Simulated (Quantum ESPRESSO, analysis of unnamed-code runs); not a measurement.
# Calculated records

Vibrations at N_C in SiC (F-43m) from displaced atoms (Quantum ESPRESSO). The cell holds 54 atoms: 27 Si, 26 C and 1 N. Cell: a = 9.288 Å, b = 9.288 Å, c = 9.288 Å, α = 60.0°, β = 60.0°, γ = 60.0°. It derives from SiC. Nearest the centre at fractional (0.417, 0.417, 0.417): N28 at 0.01 Å, Si33 at 1.93 Å, Si29 at 1.93 Å, Si45 at 1.94 Å, Si27 at 1.94 Å, C34 at 3.08 Å, C16 at 3.08 Å, C30 at 3.08 Å. The calculation used Quantum ESPRESSO plane-wave DFT, PBE, GBRV 1.5 PBE potentials; relaxation of all atoms of a defect supercell at fixed charge in a uniform background (and 2 further levels or steps) in Quantum ESPRESSO 7.5 and analysis of the unnamed code runs 0.2.0, with cutoff 612.256 eV, 117 bands, valence N: 5.0, C: 4.0, Si: 4.0 e, potential kinds N: us, C: us, Si: us in one of its runs. The atoms displaced is 5 and the highest modes are 578 (3 modes), 523, 490 (3 modes), 457 (2 modes) cm⁻¹. The highest mode lies on are N28 and 4 Si, share 1.00. It took 31 runs, 25 min in all on 4 MPI ranks of Arm Neoverse V1, shared host (the runs of this entry). The highest mode lies at 578 cm⁻¹, with a share of 1.00 on N28 and 4 Si. In the relaxed cell the nearest neighbours of N28 are Si33 at 1.93 Å, Si29 at 1.93 Å and Si45 at 1.93 Å. Limits: harmonic modes at zero temperature, one cell at the zone centre, and PBE's own bond lengths, which move frequencies by a few per cent; hydrogen in a bridge or a short hydrogen bond is strongly anharmonic, and modes on the outer displaced atoms depend on the cut.

[Hosts, paths, dates, database ids (printed as entryN), source tags and the programs' standing remarks are cut or masked in the printed files.]
